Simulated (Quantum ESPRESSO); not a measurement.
# 2H-MoSe2, 1 layer: a series in biaxial strain, part 5 of 6

Aim: how the results for 2H-MoSe2, 1 layer change with biaxial strain.

Quantum ESPRESSO 7.5; plane-wave DFT, PBE, GBRV ultrasoft pseudopotentials.

So far. Step 6 (Bands along a path, -4 %): Along this path the valence top lies at K and the conduction bottom between K and Γ. Step 7 (Relaxing the ions, -3 %): The relaxation lowers the energy by 7 meV an atom.

## (9) Relaxation with pw.x, 3 %

File m7.relax.in:

```
&control
  prefix = 'm7.relax'
  outdir = './out'
  pseudo_dir = './pseudo'
  nstep = 40
  forc_conv_thr = 0.0003
  calculation = 'relax'
  tstress = .true.
/
&system
  ibrav = 0
  nat = 3
  ntyp = 2
  ecutwfc = 50
  ecutrho = 250
  occupations = 'smearing'
  smearing = 'fd'
  degauss = 0.002
/
&electrons
  conv_thr = 1e-09
  mixing_beta = 0.4
  electron_maxstep = 120
  mixing_mode = 'plain'
/
&ions
/
ATOMIC_SPECIES
  Se  78.9710  se_pbe_v1.uspp.F.UPF
  Mo  95.9500  mo_pbe_v1.uspp.F.UPF
CELL_PARAMETERS angstrom
  3.41788514167000 0.00000000000000 0.00000000000000
  -1.70894257032000 2.95997535955000 0.00000000000000
  0.00000000000000 0.00000000000000 18.53106367400000
ATOMIC_POSITIONS crystal
  Se  0.333333333300 0.666666666700 0.409929384600
  Mo  0.000000000000 0.000000000000 0.500000000000
  Se  0.333333333300 0.666666666700 0.590070615400
K_POINTS automatic
  12 12 1 0 0 0
```

Launch:

```
OMP_NUM_THREADS=1 mpirun -n 4 pw.x -nk 4 -in m7.relax.in > m7.relax.out
```

The program printed:

```text
[banner, memory and clock lines left out]
Program PWSCF v.7.5 starts
[...]
Message from routine setup:
[...]
number of electrons       =        26.00
     number of Kohn-Sham states=           17
     kinetic-energy cutoff     =      50.0000  Ry
     charge density cutoff     =     250.0000  Ry
[...]
number of k points=    19  Fermi-Dirac smearing, width (Ry)=  0.0020
[...]
Dense  grid:    84441 G-vectors     FFT dimensions: (  36,  36, 180)
[...]
negative rho (up, down):  2.363E-03 0.000E+00
     Starting wfcs are   21 randomized atomic wfcs
[...]
negative rho (up, down):  2.440E-03 0.000E+00
[...]
estimated scf accuracy    <       0.13946596 Ry
[...]
negative rho (up, down):  2.397E-03 0.000E+00
[...]
estimated scf accuracy    <       0.29669404 Ry
[...]
negative rho (up, down):  2.418E-03 0.000E+00
[...]
estimated scf accuracy    <       0.00780745 Ry
[...]
negative rho (up, down):  2.430E-03 0.000E+00
[...]
estimated scf accuracy    <       0.00093037 Ry
[...]
negative rho (up, down):  2.431E-03 0.000E+00
[...]
estimated scf accuracy    <       0.00019040 Ry
[...]
negative rho (up, down):  2.433E-03 0.000E+00
[...]
estimated scf accuracy    <       0.00003792 Ry
[...]
negative rho (up, down):  2.435E-03 0.000E+00
[...]
estimated scf accuracy    <       0.00000110 Ry
[...]
negative rho (up, down):  2.436E-03 0.000E+00
[...]
estimated scf accuracy    <       0.00000008 Ry
[...]
negative rho (up, down):  2.437E-03 0.000E+00
[...]
estimated scf accuracy    <       0.00000005 Ry
[...]
negative rho (up, down):  2.438E-03 0.000E+00
[...]
the Fermi energy is     0.2556 ev
!    total energy              =    -226.68928729 Ry
     estimated scf accuracy    <          8.3E-10 Ry
     smearing contrib. (-TS)   =      -0.00000000 Ry
     internal energy E=F+TS    =    -226.68928729 Ry
[...]
one-electron contribution =    -847.79041832 Ry
     hartree contribution      =     425.03860616 Ry
     xc contribution           =     -78.66188821 Ry
     ewald contribution        =     274.72441309 Ry
     convergence has been achieved in  10 iterations
     negative rho (up, down):  2.438E-03 0.000E+00
[...]
Total force =     0.027445     Total SCF correction =     0.000062
[...]
negative rho (up, down):  2.438E-03 0.000E+00
[...]
negative rho (up, down):  2.448E-03 0.000E+00
[...]
negative rho (up, down):  2.446E-03 0.000E+00
[...]
estimated scf accuracy    <       0.00003678 Ry
[...]
negative rho (up, down):  2.445E-03 0.000E+00
[...]
estimated scf accuracy    <       0.00007023 Ry
[...]
negative rho (up, down):  2.445E-03 0.000E+00
[...]
estimated scf accuracy    <       0.00000483 Ry
[...]
negative rho (up, down):  2.444E-03 0.000E+00
[...]
estimated scf accuracy    <       0.00000041 Ry
[...]
negative rho (up, down):  2.444E-03 0.000E+00
[...]
estimated scf accuracy    <       0.00000004 Ry
[...]
negative rho (up, down):  2.444E-03 0.000E+00
[...]
estimated scf accuracy    <       0.00000002 Ry
[...]
negative rho (up, down):  2.444E-03 0.000E+00
[...]
the Fermi energy is     0.2733 ev
!    total energy              =    -226.68992790 Ry
     estimated scf accuracy    <          4.2E-10 Ry
     smearing contrib. (-TS)   =      -0.00000000 Ry
     internal energy E=F+TS    =    -226.68992790 Ry
[...]
one-electron contribution =    -850.06315077 Ry
     hartree contribution      =     426.16862734 Ry
     xc contribution           =     -78.67632563 Ry
     ewald contribution        =     275.88092116 Ry
     convergence has been achieved in   7 iterations
     negative rho (up, down):  2.444E-03 0.000E+00
[...]
Total force =     0.019194     Total SCF correction =     0.000044
[...]
negative rho (up, down):  2.444E-03 0.000E+00
[...]
negative rho (up, down):  2.455E-03 0.000E+00
[...]
negative rho (up, down):  2.454E-03 0.000E+00
[...]
estimated scf accuracy    <       0.00004330 Ry
[...]
negative rho (up, down):  2.452E-03 0.000E+00
[...]
estimated scf accuracy    <       0.00008666 Ry
[...]
negative rho (up, down):  2.450E-03 0.000E+00
[...]
estimated scf accuracy    <       0.00000477 Ry
[...]
negative rho (up, down):  2.450E-03 0.000E+00
[...]
estimated scf accuracy    <       0.00000042 Ry
[...]
negative rho (up, down):  2.449E-03 0.000E+00
[...]
estimated scf accuracy    <       0.00000003 Ry
[...]
negative rho (up, down):  2.450E-03 0.000E+00
[...]
estimated scf accuracy    <       0.00000001 Ry
[...]
negative rho (up, down):  2.450E-03 0.000E+00
[...]
estimated scf accuracy    <          1.8E-10 Ry
[...]
negative rho (up, down):  2.450E-03 0.000E+00
[...]
the Fermi energy is     0.2287 ev
!    total energy              =    -226.69036689 Ry
     estimated scf accuracy    <          2.7E-11 Ry
     smearing contrib. (-TS)   =      -0.00000000 Ry
     internal energy E=F+TS    =    -226.69036689 Ry
[...]
one-electron contribution =    -852.56228343 Ry
     hartree contribution      =     427.41043263 Ry
     xc contribution           =     -78.69237845 Ry
     ewald contribution        =     277.15386236 Ry
     convergence has been achieved in   8 iterations
     negative rho (up, down):  2.450E-03 0.000E+00
[...]
Total force =     0.009838     Total SCF correction =     0.000011
[...]
negative rho (up, down):  2.450E-03 0.000E+00
[...]
negative rho (up, down):  2.462E-03 0.000E+00
[...]
negative rho (up, down):  2.460E-03 0.000E+00
[...]
estimated scf accuracy    <       0.00004818 Ry
[...]
negative rho (up, down):  2.457E-03 0.000E+00
[...]
estimated scf accuracy    <       0.00009621 Ry
[...]
negative rho (up, down):  2.455E-03 0.000E+00
[...]
estimated scf accuracy    <       0.00000480 Ry
[...]
negative rho (up, down):  2.454E-03 0.000E+00
[...]
estimated scf accuracy    <       0.00000045 Ry
[...]
negative rho (up, down):  2.454E-03 0.000E+00
[...]
estimated scf accuracy    <       0.00000003 Ry
[...]
negative rho (up, down):  2.454E-03 0.000E+00
[...]
estimated scf accuracy    <          8.1E-09 Ry
[...]
negative rho (up, down):  2.454E-03 0.000E+00
[...]
estimated scf accuracy    <          1.4E-10 Ry
[...]
negative rho (up, down):  2.454E-03 0.000E+00
[...]
the Fermi energy is     0.1845 ev
!    total energy              =    -226.69051891 Ry
     estimated scf accuracy    <          2.9E-11 Ry
     smearing contrib. (-TS)   =      -0.00000000 Ry
     internal energy E=F+TS    =    -226.69051891 Ry
[...]
one-electron contribution =    -855.19056524 Ry
     hartree contribution      =     428.71623702 Ry
     xc contribution           =     -78.70947452 Ry
     ewald contribution        =     278.49328382 Ry
     convergence has been achieved in   8 iterations
     negative rho (up, down):  2.454E-03 0.000E+00
[...]
Total force =     0.000319     Total SCF correction =     0.000013
[...]
negative rho (up, down):  2.454E-03 0.000E+00
[...]
negative rho (up, down):  2.454E-03 0.000E+00
[...]
negative rho (up, down):  2.454E-03 0.000E+00
[...]
estimated scf accuracy    <       0.00000005 Ry
[...]
negative rho (up, down):  2.454E-03 0.000E+00
[...]
estimated scf accuracy    <       0.00000009 Ry
[...]
negative rho (up, down):  2.454E-03 0.000E+00
[...]
estimated scf accuracy    <          4.4E-09 Ry
[...]
negative rho (up, down):  2.454E-03 0.000E+00
[...]
estimated scf accuracy    <          4.6E-10 Ry
[...]
negative rho (up, down):  2.454E-03 0.000E+00
[...]
estimated scf accuracy    <          3.0E-11 Ry
[...]
negative rho (up, down):  2.454E-03 0.000E+00
[...]
the Fermi energy is     0.1839 ev
!    total energy              =    -226.69051907 Ry
     estimated scf accuracy    <          2.6E-12 Ry
     smearing contrib. (-TS)   =      -0.00000000 Ry
     internal energy E=F+TS    =    -226.69051907 Ry
[...]
one-electron contribution =    -855.10805544 Ry
     hartree contribution      =     428.67526677 Ry
     xc contribution           =     -78.70893272 Ry
     ewald contribution        =     278.45120233 Ry
     convergence has been achieved in   6 iterations
     negative rho (up, down):  2.454E-03 0.000E+00
[...]
Total force =     0.000006     Total SCF correction =     0.000004
[...]
negative rho (up, down):  2.454E-03 0.000E+00
[...]
```

It took 80 s on 4 MPI ranks of Arm Neoverse V1, shared host; peak memory 0.61 GiB.

Relaxation path:

| step | energy less that of the first step (eV) | largest force (eV/Å) |
| --- | --- | --- |
| 1 | 0.0000 | 0.4990 |
| 2 | -0.0087 | 0.3489 |
| 3 | -0.0147 | 0.1789 |
| 4 | -0.0168 | 0.0058 |
| 5 | -0.0168 | 0.0001 |

The atoms that moved most (Å):

| atom | dx | dy | dz | length |
| --- | --- | --- | --- | --- |
| Se3 | 0.000 | 0.000 | -0.033 | 0.033 |
| Se1 | 0.000 | 0.000 | 0.033 | 0.033 |

Final coordinates:

```cif
data_structure
_symmetry_space_group_name_H-M 'P 1'
_symmetry_Int_Tables_number 1
_cell_length_a 3.4179
_cell_length_b 3.4179
_cell_length_c 18.5311
_cell_angle_alpha 90.000
_cell_angle_beta 90.000
_cell_angle_gamma 120.000
_cell_volume 187.48
loop_
_atom_site_label
_atom_site_type_symbol
_atom_site_fract_x
_atom_site_fract_y
_atom_site_fract_z
_atom_site_occupancy
Se1 Se 0.33333 0.66667 0.41171 1
Mo2 Mo 0.00000 0.00000 0.50000 1
Se3 Se 0.33333 0.66667 0.58829 1
```

The relaxation lowers the energy by 6 meV an atom.

Numbers from this step:

| Item | Value |
| --- | --- |
| free energy | -3084.2816 eV |
| Fermi energy | 0.1839 eV |

## (10) Ground state, 3 %

File m7.scf.in:

```
&control
  prefix = 'm7.scf'
  outdir = './out'
  pseudo_dir = './pseudo'
  calculation = 'scf'
  tprnfor = .true.
/
&system
  ibrav = 0
  nat = 3
  ntyp = 2
  ecutwfc = 40
  ecutrho = 200
  occupations = 'smearing'
  smearing = 'fd'
  degauss = 0.002
  nbnd = 17
/
&electrons
  conv_thr = 1e-09
  mixing_beta = 0.4
  electron_maxstep = 120
  mixing_mode = 'plain'
/
ATOMIC_SPECIES
  Se  78.9710  se_pbe_v1.uspp.F.UPF
  Mo  95.9500  mo_pbe_v1.uspp.F.UPF
CELL_PARAMETERS angstrom
  3.41788514167000 0.00000000000000 0.00000000000000
  -1.70894257032000 2.95997535955000 0.00000000000000
  0.00000000000000 0.00000000000000 18.53106367400000
ATOMIC_POSITIONS crystal
  Se  0.333333333300 0.666666666700 0.411714045300
  Mo  0.000000000000 0.000000000000 0.500000000000
  Se  0.333333333300 0.666666666700 0.588285954700
K_POINTS automatic
  12 12 1 0 0 0
```

Launch:

```
OMP_NUM_THREADS=1 mpirun -n 4 pw.x -nk 4 -in m7.scf.in > m7.scf.out
```

The program printed:

```text
[banner, memory and clock lines left out]
Program PWSCF v.7.5 starts
[...]
Message from routine setup:
[...]
number of electrons       =        26.00
     number of Kohn-Sham states=           17
     kinetic-energy cutoff     =      40.0000  Ry
     charge density cutoff     =     200.0000  Ry
[...]
number of k points=    19  Fermi-Dirac smearing, width (Ry)=  0.0020
[...]
Dense  grid:    60607 G-vectors     FFT dimensions: (  30,  30, 160)
[...]
negative rho (up, down):  2.508E-03 0.000E+00
     Starting wfcs are   21 randomized atomic wfcs
[...]
negative rho (up, down):  2.578E-03 0.000E+00
[...]
estimated scf accuracy    <       0.13649514 Ry
[...]
negative rho (up, down):  2.536E-03 0.000E+00
[...]
estimated scf accuracy    <       0.25718939 Ry
[...]
negative rho (up, down):  2.543E-03 0.000E+00
[...]
estimated scf accuracy    <       0.00774284 Ry
[...]
negative rho (up, down):  2.548E-03 0.000E+00
[...]
estimated scf accuracy    <       0.00092156 Ry
[...]
negative rho (up, down):  2.545E-03 0.000E+00
[...]
estimated scf accuracy    <       0.00016656 Ry
[...]
negative rho (up, down):  2.543E-03 0.000E+00
[...]
estimated scf accuracy    <       0.00003022 Ry
[...]
negative rho (up, down):  2.544E-03 0.000E+00
[...]
estimated scf accuracy    <       0.00000136 Ry
[...]
negative rho (up, down):  2.545E-03 0.000E+00
[...]
estimated scf accuracy    <       0.00000008 Ry
[...]
negative rho (up, down):  2.545E-03 0.000E+00
[...]
estimated scf accuracy    <       0.00000004 Ry
[...]
negative rho (up, down):  2.546E-03 0.000E+00
[...]
the Fermi energy is     0.1845 ev
!    total energy              =    -226.68946728 Ry
     estimated scf accuracy    <          2.3E-10 Ry
     smearing contrib. (-TS)   =      -0.00000000 Ry
     internal energy E=F+TS    =    -226.68946728 Ry
[...]
one-electron contribution =    -855.10680206 Ry
     hartree contribution      =     428.67578925 Ry
     xc contribution           =     -78.70965681 Ry
     ewald contribution        =     278.45120234 Ry
     convergence has been achieved in  10 iterations
     negative rho (up, down):  2.546E-03 0.000E+00
[...]
Total force =     0.000103     Total SCF correction =     0.000008
[...]
```

Wall time 12 s (4 MPI ranks); peak memory 0.35 GiB.

Numbers from this step:

```
free energy                          : -3084.2673 eV
Fermi energy                         : 0.1845 eV
valence top, on the run's zero       : -0.3406 eV
conduction bottom, on the run's zero : 0.7665 eV
gap by band count                    : 1.107 eV
```

(Part 5 of 6 ends here.)

[Logs are printed without paths, hosts, clocks, repeated set-up lines and the standing remarks that a program may print on its own settings, such as how far it seeks lower states.]

[Hosts, paths, dates, database ids (printed as entryN), source tags and the programs' standing remarks are cut or masked in the printed files.]

[Maps of the electrostatic potential energy from the unnamed code leave out the sawtooth potential of an applied field or a dipole correction, so their vacuum need not be flat; planar profiles and work functions include it.]
